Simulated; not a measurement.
# K3Cu3AsP: complex band structure

Wanted: the relaxed cell of K3Cu3AsP, its band edges and its decay constants. It is built by putting As for part of the P in the K3Cu3P2 structure of space group R-3m, with the volume rescaled by atomic radii. The parent structure comes from the Materials Project.

Calculated with an electronic-structure code; PBE DFT, plane waves, PAW files, in the first sound run; inputs show where later runs differ.

Most raw output is cut from this account.

The structure was built from a prototype and need not be the compound's stable phase.

**1. Starting point**

The structure is trigonal, space group R3m (No. 160). The conventional cell has a = 5.686 Å, b = 5.686 Å, c = 20.085 Å, α = 90.00°, β = 90.00°, γ = 120.00°. Nearest to K lie 3 As at 3.30 Å and 1 P at 3.32 Å and 6 Cu at 3.39 Å and 4 K at 3.61 to 3.69 Å. Nearest to K lie 6 K at 3.61 Å and 6 Cu at 3.73 Å and 3 P at 3.75 Å and 3 As at 3.75 Å. K has 3 P at 3.30 Å and 1 As at 3.32 Å and 6 Cu at 3.39 Å and 4 K at 3.61 to 3.69 Å nearest. Cu has 1 As at 2.25 Å and 1 P at 2.25 Å and 4 Cu at 2.84 Å and 6 K at 3.39 to 3.73 Å nearest. As has 3 Cu at 2.25 Å and 7 K at 3.30 to 3.75 Å nearest. Nearest to P lie 3 Cu at 2.25 Å and 7 K at 3.30 to 3.75 Å. It derives from K3Cu3P2. As for part of the P in the K3Cu3P2 structure of space group R-3m. Farther neighbours are not listed.

**2. Cell and atoms at rest**

The substituted atoms don't fit the parent's cell, so cell and atoms relax together. A small smearing keeps the run stable in case the gap closes on the way.

Input file input.yaml:

```yaml
crystal:
  lattice:
    - [2.8430299581, 1.6414241116, 6.6949410296]
    - [-2.8430299581, 1.6414241116, 6.6949410296]
    - [0.0, -3.2828482232, 6.6949410296]
  atoms:
    - { symbol: K, position: [0.90814348, 0.90814348, 0.90814348] }
    - { symbol: K, position: [0.5, 0.5, 0.5] }
    - { symbol: K, position: [0.09185652, 0.09185652, 0.09185652] }
    - { symbol: Cu, position: [0.5, 0.0, 0.5] }
    - { symbol: Cu, position: [0.5, 0.5, 0.0] }
    - { symbol: Cu, position: [0.0, 0.5, 0.5] }
    - { symbol: As, position: [0.25702121, 0.25702121, 0.25702121] }
    - { symbol: P, position: [0.74297879, 0.74297879, 0.74297879] }
kpoints:
  mp_grid: { grid: [4, 4, 4] }
scf:
  occupations: { method: gaussian, width: 0.03 }
hamiltonian:
  xc: pbe
output:
  forces: true
  stress: true
relax:
  f_tol: 0.02
  max_steps: 60
  cell: {}
```

On the command line:

```bash
$ dft run input.yaml --threads 2 --pin off --max-ram 4096MiB --backend cpu --events-out ev --progress --plain --runs-dir out
```

Run time: 36 s. Hardware: 2 threads of Arm Neoverse V2, shared host; peak memory 0.56 GiB; 72 s of CPU time.

The steps of the relaxation:

| step | energy less that of the first step (eV) | largest force component (eV/Å) | pressure (GPa) | volume (Å³) |
| --- | --- | --- | --- | --- |
| 1 | 0.0000 | 1.8885 | 3.06 | 187.46 |
| 2 | -0.1505 | 0.8341 | 1.21 | 193.25 |
| 3 | -0.1899 | 0.1647 | 0.14 | 197.18 |
| 4 | -0.1917 | 0.0353 | -0.02 | 197.76 |
| 5 | -0.1919 | 0.0070 | -0.01 | 197.73 |
| 6* | -0.1935 | 0.0070 | -0.02 | 197.73 |

Relaxation steps marked * repeat the geometry before them on a plane-wave basis chosen anew for their cell, so energy and pressure can jump there.

Forces are held to the 6 operations that the run works with; a distortion that breaks them can't arise in this run.

| conventional cell, symmetrised | before | after | change |
| --- | --- | --- | --- |
| a (Å) | 5.686 | 5.810 | +2.2 % |
| b (Å) | 5.686 | 5.810 | +2.2 % |
| c (Å) | 20.085 | 20.291 | +1.0 % |
| volume (Å³/atom) | 23.43 | 24.72 | +5.5 % |

The atoms that moved most (Å, as changes of fractional coordinates times the final cell):

| atom | dx | dy | dz | length |
| --- | --- | --- | --- | --- |
| K3 | 0.000 | 0.000 | -0.055 | 0.055 |
| As7 | 0.000 | 0.000 | -0.051 | 0.051 |
| Cu4 | 0.028 | -0.016 | 0.035 | 0.048 |
| Cu5 | 0.000 | 0.033 | 0.035 | 0.048 |
| Cu6 | -0.028 | -0.016 | 0.035 | 0.048 |
| K2 | 0.000 | 0.000 | -0.023 | 0.023 |
| P8 | 0.000 | 0.000 | 0.023 | 0.023 |

This step gave:

* free energy: -30103.3320 eV
* Fermi energy: 7.228 eV
* pressure: -0.01563 GPa

The largest force component on a free atom ends at 0.0070 eV/Å.

**3. The bulk crystal and its band edges**

The energy window and the wavevectors of the next steps follow from the band edges, so these are searched first, off the mesh as well.

Input file input.yaml:

```yaml
crystal:
  lattice:
    - [2.9049933127, 1.6771986711, 6.7636732791]
    - [-2.9049933127, 1.6771986711, 6.7636732791]
    - [0.0, -3.3543973421, 6.7636732791]
  atoms:
    - { symbol: K, position: [0.9082703598, 0.9082703598, 0.9082703598] }
    - { symbol: K, position: [0.4988759112, 0.4988759112, 0.4988759112] }
    - { symbol: K, position: [0.0891626222, 0.0891626222, 0.0891626222] }
    - { symbol: Cu, position: [0.5049456423, -0.0047845196, 0.5049456423] }
    - { symbol: Cu, position: [0.5049456423, 0.5049456423, -0.0047845196] }
    - { symbol: Cu, position: [-0.0047845196, 0.5049456423, 0.5049456423] }
    - { symbol: As, position: [0.254488279, 0.254488279, 0.254488279] }
    - { symbol: P, position: [0.7440960627, 0.7440960627, 0.7440960627] }
kpoints:
  mp_grid: { grid: [6, 6, 6] }
  band_path: { path: [VBM, CBM], npoints: 30 }
scf:
  occupations: { method: fixed }
hamiltonian:
  xc: pbe
output:
  eigenvalues: true
  write_potential: true
  write_density: true
  volumetric_format: npy
  elf: true
```

Run time: 83 s. Hardware: 2 threads; peak memory 0.7 GiB.

Numbers from this step:

```
free energy         : -30103.3363 eV
Fermi energy        : 6.571 eV
gap on the k-mesh   : 1.309 eV
gap on path         : 1.309 eV, by band count; negative where bands overlap
direct gap on path  : 1.321 eV
edge places on path : 0, 0.6433 1/A along the path
```

The electronic bands at the labelled points (eV, zero at the Fermi level (highest filled level under fixed occupations); v1 is the highest filled band, c1 the lowest empty one):

| point | v4 | v3 | v2 | v1 | c1 | c2 | c3 | c4 |
| --- | --- | --- | --- | --- | --- | --- | --- | --- |
| VBM | -1.35 | -1.14 | 0.00 | 0.00 | 1.43 | 2.02 | 2.02 | 3.60 |
| halfway | -0.84 | -0.72 | -0.18 | -0.17 | 1.59 | 2.52 | 2.56 | 3.00 |
| CBM | -0.50 | -0.44 | -0.41 | -0.01 | 1.31 | 2.50 | 2.80 | 2.83 |

Electrostatic potential energy in the ac plane of the conventional cell at fractional y = 0.000, with atoms of K and Cu and As and P within 0.2 Å of it. With pseudopotentials it is smooth inside the atoms' cores, unlike the true potential.

Ten even steps from '_' (-40 eV) to '@' (10 eV), each cell a mean:
```
%%@@@@@@@@%%++::..--##@@@@@@@@%%
..--##@@@@@@@@@@@@@@@@@@@@%%++::
..--**@@@@@@@@@@@@@@@@@@@@%%==..
%%@@@@@@@@@@@@@@@@@@@@@@@@@@@@%%
%%@@@@@@@@@@@@@@@@@@@@@@@@@@@@@@
%%####@@@@@@@@@@@@@@@@@@@@%%**%%
%%####@@@@@@@@@@@@@@@@@@@@%%**%%
%%@@@@%%%%%%@@@@@@@@@@%%%%%%@@%%
@@@@@@%%%%%%@@@@@@@@@@%%%%@@@@@@
@@@@@@@@@@@@@@@@@@@@@@@@@@@@@@@@
%%%%@@@@@@@@@@@@@@@@@@@@@@@@%%%%
__::**%%@@@@@@@@@@@@@@@@@@##==..
::==##%%@@@@@@@@@@@@@@@@@@%%++::
@@@@@@@@@@@@@@@@@@@@@@@@@@@@@@@@
@@@@@@@@@@@@@@@@@@@@@@@@@@@@@@@@
@@@@@@%%##%%@@@@@@@@@@%%##%%@@@@
##%%%%%%%%%%@@@@@@@@@@%%%%%%%%%%
__..**@@@@@@@@@@@@@@@@@@@@%%--__
--==%%@@@@@@@@@@@@@@@@@@@@@@**--
@@@@@@@@@@@@@@@@@@@@@@@@@@@@@@@@
##%%@@@@@@@@@@@@@@@@@@@@@@@@%%##
__..**%%@@@@@@@@@@@@@@@@@@##--__
--++%%@@@@@@@@@@@@@@@@@@@@%%**==
@@@@@@@@@@%%==..__::##@@@@@@@@@@
```
Columns run along a (5.8 Å; values clipped at the 3rd and 97th percentile), rows up along c (20.3 Å), edges of the conventional cell, whose origin can differ from the input's. Atoms in or near the plane, at fractional coordinates: K at (0.00, 0.09), K at (0.00, 0.50), K at (0.00, 0.91), Cu at (0.50, 0.00), As at (0.00, 0.75), P at (0.00, 0.26).

ELF in the ac plane of the conventional cell at fractional y = 0.000, with atoms of K and Cu and As and P within 0.2 Å of it. It is the smooth field of the valence electrons, not physical close to the nuclei.

Values, 24 rows by 16 columns, each cell a mean:
```
0.30 0.20 0.08 0.08 0.17 0.19 0.22 0.37 0.44 0.27 0.19 0.19 0.12 0.06 0.14 0.27
0.79 0.83 0.63 0.17 0.07 0.21 0.29 0.30 0.30 0.30 0.26 0.12 0.07 0.43 0.78 0.81
0.77 0.84 0.71 0.24 0.03 0.13 0.28 0.34 0.35 0.32 0.20 0.06 0.09 0.52 0.82 0.81
0.33 0.27 0.15 0.06 0.03 0.03 0.04 0.04 0.04 0.04 0.04 0.03 0.04 0.10 0.22 0.31
0.66 0.65 0.62 0.51 0.27 0.07 0.02 0.01 0.01 0.01 0.04 0.16 0.42 0.59 0.65 0.66
0.40 0.55 0.70 0.71 0.53 0.21 0.05 0.02 0.02 0.03 0.11 0.38 0.66 0.71 0.64 0.45
0.32 0.46 0.61 0.57 0.39 0.24 0.14 0.08 0.07 0.10 0.19 0.32 0.50 0.61 0.55 0.35
0.45 0.42 0.30 0.20 0.18 0.18 0.20 0.20 0.19 0.20 0.19 0.18 0.19 0.25 0.37 0.44
0.22 0.20 0.18 0.18 0.19 0.19 0.21 0.23 0.24 0.22 0.19 0.19 0.18 0.18 0.19 0.21
0.10 0.11 0.14 0.18 0.21 0.22 0.22 0.20 0.20 0.21 0.22 0.21 0.19 0.16 0.12 0.10
0.42 0.33 0.16 0.05 0.08 0.13 0.13 0.12 0.12 0.13 0.14 0.11 0.05 0.09 0.25 0.40
0.75 0.84 0.75 0.31 0.03 0.03 0.06 0.06 0.06 0.06 0.04 0.02 0.13 0.59 0.84 0.80
0.79 0.81 0.64 0.22 0.03 0.05 0.08 0.09 0.09 0.09 0.07 0.03 0.09 0.46 0.76 0.81
0.23 0.16 0.08 0.07 0.13 0.18 0.17 0.15 0.15 0.16 0.18 0.16 0.09 0.06 0.12 0.21
0.13 0.14 0.17 0.19 0.21 0.23 0.25 0.24 0.24 0.25 0.24 0.22 0.20 0.18 0.15 0.13
0.24 0.21 0.17 0.18 0.19 0.19 0.20 0.23 0.24 0.22 0.19 0.19 0.18 0.17 0.19 0.23
0.55 0.53 0.37 0.23 0.19 0.19 0.19 0.18 0.17 0.19 0.19 0.19 0.21 0.30 0.47 0.55
0.13 0.46 0.77 0.66 0.42 0.23 0.11 0.06 0.05 0.08 0.17 0.33 0.56 0.75 0.67 0.22
0.61 0.77 0.84 0.74 0.47 0.16 0.03 0.01 0.01 0.02 0.08 0.32 0.65 0.81 0.83 0.66
0.55 0.52 0.47 0.35 0.15 0.04 0.02 0.01 0.01 0.01 0.02 0.09 0.26 0.42 0.50 0.54
0.51 0.44 0.26 0.06 0.02 0.05 0.09 0.10 0.10 0.09 0.07 0.03 0.03 0.15 0.37 0.49
0.73 0.85 0.77 0.28 0.04 0.18 0.37 0.44 0.45 0.41 0.27 0.07 0.10 0.59 0.85 0.79
0.79 0.74 0.48 0.11 0.09 0.22 0.28 0.28 0.28 0.28 0.26 0.15 0.06 0.29 0.66 0.79
0.12 0.07 0.04 0.10 0.19 0.19 0.23 0.44 0.52 0.30 0.19 0.20 0.15 0.06 0.05 0.11
```
Columns run along a (5.8 Å), rows up along c (20.3 Å), edges of the conventional cell, whose origin can differ from the input's. Atoms in or near the plane, at fractional coordinates: K at (0.00, 0.09), K at (0.00, 0.50), K at (0.00, 0.91), Cu at (0.50, 0.00), As at (0.00, 0.75), P at (0.00, 0.26).

Valence density in the ac plane of the conventional cell at fractional y = 0.000, with atoms of K and Cu and As and P within 0.2 Å of it. It is the smooth field of the valence electrons, not physical close to the nuclei.

Ten steps, logarithmic in the rise over the least value, from '0' (0 e/Å³) to '9' (24 e/Å³), each cell a mean:
```
1000014896200000
5420000110000145
5520000000000145
1100000000000001
1100000000000011
8621000000001247
8621100000001247
1112210000122111
0011110000111100
0000000000000000
1100000000000001
5530000000000245
5420000000000135
0000000000000000
0000000000000000
0112210000122110
2222210000112222
1221000000001222
2211000000000122
1000000000000000
2200000000000012
6531000000000245
4320000111000134
0000015997200000
```
Columns run along a (5.8 Å), rows up along c (20.3 Å), edges of the conventional cell, whose origin can differ from the input's. Atoms in or near the plane, at fractional coordinates: K at (0.00, 0.09), K at (0.00, 0.50), K at (0.00, 0.91), Cu at (0.50, 0.00), As at (0.00, 0.75), P at (0.00, 0.26).

The searched edges give 1.31 eV, as on the mesh.

**4. Complex bands**

This step: PBE DFT, plane waves, PAW files; complex bands by layer matching along the plane's normal.

The same crystal is laid in a cell whose first two vectors span the (001) plane (indices of the standard conventional cell, whose axes can be ordered otherwise than in the bulk input). At fixed energy and wavevector in the plane the solver finds all kz, real and complex. A few wavevectors are listed, (0, 0), (-0.5, -0.5) and (0.5, 0) in units of the plane's reciprocal vectors; the slowest state needn't be among them.

Input file input.yaml:

```yaml
crystal:
  lattice:
    - [5.809986625, 0.0, 0.0]
    - [2.904993313, 5.031596013, 0.0]
    - [2.904993313, -1.677198671, 6.763673279]
  atoms:
    - { symbol: K, position: [0.8165407196, 0.0917296402, 0.2751889206] }
    - { symbol: K, position: [0.9977518224, 0.5011240888, 0.5033722664] }
    - { symbol: K, position: [0.1783252444, 0.9108373778, 0.7325121334] }
    - { symbol: Cu, position: [0.5001611227, 0.0047845196, 0.994893235] }
    - { symbol: Cu, position: [0.0098912846, 0.4950543577, 0.994893235] }
    - { symbol: Cu, position: [0.5001611227, 0.4950543577, 0.994893235] }
    - { symbol: As, position: [0.508976558, 0.745511721, 0.236535163] }
    - { symbol: P, position: [0.4881921254, 0.2559039373, 0.7677118119] }
kpoints:
  mp_grid: { grid: [6, 6, 6] }
scf:
  occupations: { method: fixed }
hamiltonian:
  xc: pbe
output:
  eigenvalues: true
  transmission:
    leads: [[0, 0]]
    kpoints: [[0.0, 0.0], [-0.5, -0.5], [0.5, 0.0]]
    e_range: [-1.0, 2.31]
    de: 0.06
```

Elapsed: 1.9 min, on 2 threads; peak memory 0.87 GiB; 3.2 min of CPU time.

This step gave:

- level to which the leads are filled: 0.6544 eV from the Fermi level
- decay constant at the filling level, zone centre: 0.2466 Å⁻¹
- decay constant at the filling level, slowest listed point: 0.2308 Å⁻¹

K parallel (0, 0); values up to 1.5 1/Å, a degenerate pair printed once or twice; energies at which all values exceed this have no row. Im kz of the slowest decaying states against energy, zero at the highest filled level on the SCF mesh:

| energy (eV) | decay 1 (Å⁻¹) | decay 2 (Å⁻¹) | decay 3 (Å⁻¹) | decay 4 (Å⁻¹) |
| --- | --- | --- | --- | --- |
| -1.00 | 0.212 | 0.305 | 0.566 | 0.851 |
| -0.82 | 0.238 | 0.354 | 0.553 | 0.868 |
| -0.64 | 0.255 | 0.367 | 0.541 | 0.884 |
| -0.52 | 0.263 | 0.360 | 0.534 | 0.896 |
| -0.34 | 0.271 | 0.319 | 0.523 | 0.904 |
| -0.16 | 0.188 | 0.274 | 0.510 | 0.909 |
| -0.04 | 0.274 | 0.502 | 0.917 | 1.01 |
| 0.02 | 0.128 | 0.274 | 0.497 | 0.925 |
| 0.14 | 0.272 | 0.300 | 0.487 | 0.969 |
| 0.32 | 0.267 | 0.399 | 0.472 | 0.923 |
| 0.50 | 0.258 | 0.447 | 0.454 | 0.870 |
| 0.68 | 0.247 | 0.433 | 0.469 | 0.835 |
| 0.80 | 0.237 | 0.418 | 0.473 | 0.817 |
| 0.98 | 0.219 | 0.390 | 0.468 | 0.795 |
| 1.16 | 0.197 | 0.353 | 0.450 | 0.775 |
| 1.28 | 0.179 | 0.319 | 0.433 | 0.764 |
| 1.46 | 0.145 | 0.396 | 0.397 | 0.747 |
| 1.64 | 0.0928 | 0.343 | 0.416 | 0.679 |
| 1.82 | 0.158 | 0.264 | 0.425 | 0.640 |
| 2.00 | 0.0875 | 0.216 | 0.429 | 0.607 |
| 2.12 | 0.238 | 0.430 | 0.586 | 0.793 |
| 2.30 | 0.0991 | 0.258 | 0.430 | 0.557 |

K parallel (-0.5, -0.5); values up to 1.5 1/Å, a degenerate pair printed once or twice; energies at which all values exceed this have no row. Im kz of the slowest decaying states against energy, zero at the highest filled level on the SCF mesh:

| energy (eV) | decay 1 (Å⁻¹) | decay 2 (Å⁻¹) | decay 3 (Å⁻¹) | decay 4 (Å⁻¹) |
| --- | --- | --- | --- | --- |
| -1.00 | 0.159 | 0.249 | 0.474 | 0.514 |
| -0.88 | 0.218 | 0.455 | 0.470 | 0.859 |
| -0.76 | 0.175 | 0.381 | 0.464 | 0.847 |
| -0.58 | 0.0418 | 0.180 | 0.454 | 0.746 |
| -0.46 | 0.0935 | 0.446 | 0.486 | 0.819 |
| -0.34 | 0.170 | 0.223 | 0.437 | 0.619 |
| -0.22 | 0.214 | 0.301 | 0.426 | 0.722 |
| -0.10 | 0.244 | 0.341 | 0.415 | 0.767 |
| 0.02 | 0.0648 | 0.267 | 0.366 | 0.402 |
| 0.08 | 0.106 | 0.276 | 0.374 | 0.395 |
| 0.20 | 0.153 | 0.292 | 0.380 | 0.387 |
| 0.32 | 0.183 | 0.306 | 0.362 | 0.395 |
| 0.44 | 0.204 | 0.318 | 0.342 | 0.399 |
| 0.56 | 0.220 | 0.323 | 0.401 | 0.725 |
| 0.74 | 0.235 | 0.295 | 0.323 | 0.400 |
| 0.86 | 0.241 | 0.266 | 0.328 | 0.397 |
| 0.98 | 0.226 | 0.25 | 0.330 | 0.392 |
| 1.10 | 0.184 | 0.251 | 0.330 | 0.386 |
| 1.22 | 0.122 | 0.251 | 0.327 | 0.379 |
| 1.40 | 0.248 | 0.320 | 0.365 | 0.645 |
| 1.52 | 0.244 | 0.313 | 0.354 | 0.635 |
| 1.64 | 0.237 | 0.304 | 0.342 | 0.624 |
| 1.76 | 0.229 | 0.293 | 0.329 | 0.614 |
| 1.88 | 0.218 | 0.279 | 0.314 | 0.605 |
| 2.06 | 0.0987 | 0.195 | 0.254 | 0.287 |
| 2.18 | 0.135 | 0.173 | 0.234 | 0.267 |
| 2.30 | 0.142 | 0.157 | 0.211 | 0.244 |

K parallel (-0.5, -0.5). Re kz of states that move upwards against energy, zero at the highest filled level on the SCF mesh:

| energy (eV) | channel 1 (Å⁻¹) | channel 2 (Å⁻¹) | channel 3 (Å⁻¹) |
| --- | --- | --- | --- |
| -1.00 | - | - | - |
| -0.82 | 0.291 | - | - |
| -0.70 | 0.392 | - | - |
| -0.52 | -0.367 | 0.250 | 0.299 |
| -0.40 | 0.337 | - | - |
| -0.22 | 0.436 | - | - |
| -0.04 | -0.370 | - | - |
| 0.02 | - | - | - |
| 0.08 | - | - | - |
| 0.26 | - | - | - |
| 0.44 | - | - | - |
| 0.56 | - | - | - |
| 0.74 | - | - | - |
| 0.86 | - | - | - |
| 1.04 | - | - | - |
| 1.22 | - | - | - |
| 1.34 | -0.235 | - | - |
| 1.52 | -0.110 | - | - |
| 1.70 | -0.0237 | - | - |
| 1.82 | 0.0346 | - | - |
| 2.00 | - | - | - |
| 2.12 | - | - | - |
| 2.30 | - | - | - |

K parallel (0.5, 0); values up to 1.5 1/Å, a degenerate pair printed once or twice; energies at which all values exceed this have no row. Im kz of the slowest decaying states against energy, zero at the highest filled level on the SCF mesh:

| energy (eV) | decay 1 (Å⁻¹) | decay 2 (Å⁻¹) | decay 3 (Å⁻¹) | decay 4 (Å⁻¹) |
| --- | --- | --- | --- | --- |
| -1.00 | 0.159 | 0.249 | 0.474 | 0.514 |
| -0.88 | 0.218 | 0.455 | 0.470 | 0.859 |
| -0.76 | 0.175 | 0.381 | 0.464 | 0.847 |
| -0.58 | 0.0418 | 0.180 | 0.454 | 0.746 |
| -0.46 | 0.0935 | 0.446 | 0.486 | 0.819 |
| -0.34 | 0.170 | 0.223 | 0.437 | 0.619 |
| -0.22 | 0.214 | 0.301 | 0.426 | 0.722 |
| -0.10 | 0.244 | 0.341 | 0.415 | 0.767 |
| 0.02 | 0.0648 | 0.267 | 0.366 | 0.402 |
| 0.08 | 0.106 | 0.276 | 0.374 | 0.395 |
| 0.20 | 0.153 | 0.292 | 0.380 | 0.387 |
| 0.32 | 0.183 | 0.306 | 0.362 | 0.395 |
| 0.44 | 0.204 | 0.318 | 0.342 | 0.399 |
| 0.56 | 0.220 | 0.323 | 0.401 | 0.725 |
| 0.74 | 0.235 | 0.295 | 0.323 | 0.400 |
| 0.86 | 0.241 | 0.266 | 0.328 | 0.397 |
| 0.98 | 0.226 | 0.25 | 0.330 | 0.392 |
| 1.10 | 0.184 | 0.251 | 0.330 | 0.386 |
| 1.22 | 0.122 | 0.251 | 0.327 | 0.379 |
| 1.40 | 0.248 | 0.320 | 0.365 | 0.645 |
| 1.52 | 0.244 | 0.313 | 0.354 | 0.635 |
| 1.64 | 0.237 | 0.304 | 0.342 | 0.624 |
| 1.76 | 0.229 | 0.293 | 0.329 | 0.614 |
| 1.88 | 0.218 | 0.279 | 0.314 | 0.605 |
| 2.06 | 0.0987 | 0.195 | 0.254 | 0.287 |
| 2.18 | 0.135 | 0.173 | 0.234 | 0.267 |
| 2.30 | 0.142 | 0.157 | 0.211 | 0.244 |

K parallel (0.5, 0). Table of Re kz of states that move upwards by energy, zero at the highest filled level on the SCF mesh:

| energy (eV) | channel 1 (Å⁻¹) | channel 2 (Å⁻¹) | channel 3 (Å⁻¹) |
| --- | --- | --- | --- |
| -1.00 | - | - | - |
| -0.82 | 0.291 | - | - |
| -0.70 | 0.392 | - | - |
| -0.52 | -0.367 | 0.250 | 0.299 |
| -0.40 | 0.337 | - | - |
| -0.22 | 0.436 | - | - |
| -0.04 | -0.370 | - | - |
| 0.02 | - | - | - |
| 0.08 | - | - | - |
| 0.26 | - | - | - |
| 0.44 | - | - | - |
| 0.56 | - | - | - |
| 0.74 | - | - | - |
| 0.86 | - | - | - |
| 1.04 | - | - | - |
| 1.22 | - | - | - |
| 1.34 | -0.235 | - | - |
| 1.52 | -0.110 | - | - |
| 1.70 | -0.0237 | - | - |
| 1.82 | 0.0346 | - | - |
| 2.00 | - | - | - |
| 2.12 | - | - | - |
| 2.30 | - | - | - |

At the listed wavevectors the last open channel is at -0.04 eV and the next at +1.34 eV on the grid. At +0.68 eV, the grid energy nearest the filling level (the middle of the gap on the SCF mesh), the slowest state at the listed wavevectors decays with κ = 0.231 Å⁻¹, its amplitude falling by e over 4.3 Å. Through 1 nm of this crystal that state's transmission falls by exp(−2 × 0.231 Å⁻¹ × 10 Å) = 0.0099.

**5. Decay over the two-dimensional zone**

The listed points could miss the slowest state, so one energy near mid-gap is solved on a mesh of 8×8.

input.yaml, as its differences from that of step 4:

```diff
@@ -22,6 +22,2 @@
   eigenvalues: true
-  transmission:
-    leads: [[0, 0]]
-    kpoints: [[0.0, 0.0], [-0.5, -0.5], [0.5, 0.0]]
-    e_range: [-1.0, 2.31]
-    de: 0.06
+  transmission: { leads: [[0, 0]], kmesh: [8, 8], e_range: [0.65, 0.66], de: 0.05 }
```

Run time: 46 s. Hardware: 2 threads; peak memory 1.1 GiB.

This step gave:

- least decay constant on the mesh: 0.2283 Å⁻¹

Slowest decay constant (1/Å; 0 where a channel is open) over k1 and k2. At 0.6500 eV from the Fermi level.

Ten even steps from '_' (0.228) to '@' (0.363):
```
..----....====..
------==##@@##==
....==@@****@@==
__..##**..**##..
..==@@****@@==..
--==##@@##==----
....====....----
__..--..__..--..
```
Columns: k1 (b1) from -0.5 to 0.375; rows upwards: k2 (b2) from -0.5 to 0.375.

The least value on the mesh is 0.228 Å⁻¹ at +0.65 eV. At that energy the listed points give about 0.228 Å⁻¹ by interpolation, so the mesh holds no clearly slower state.

(Part 1 of 2 ends here.)

[Logs are printed without paths, hosts, clocks, repeated set-up lines and the standing remarks that a program may print on its own settings, such as how far it seeks lower states.]

[Hosts, paths, dates, database ids (printed as entryN), source tags and the programs' standing remarks are cut or masked in the printed files.]
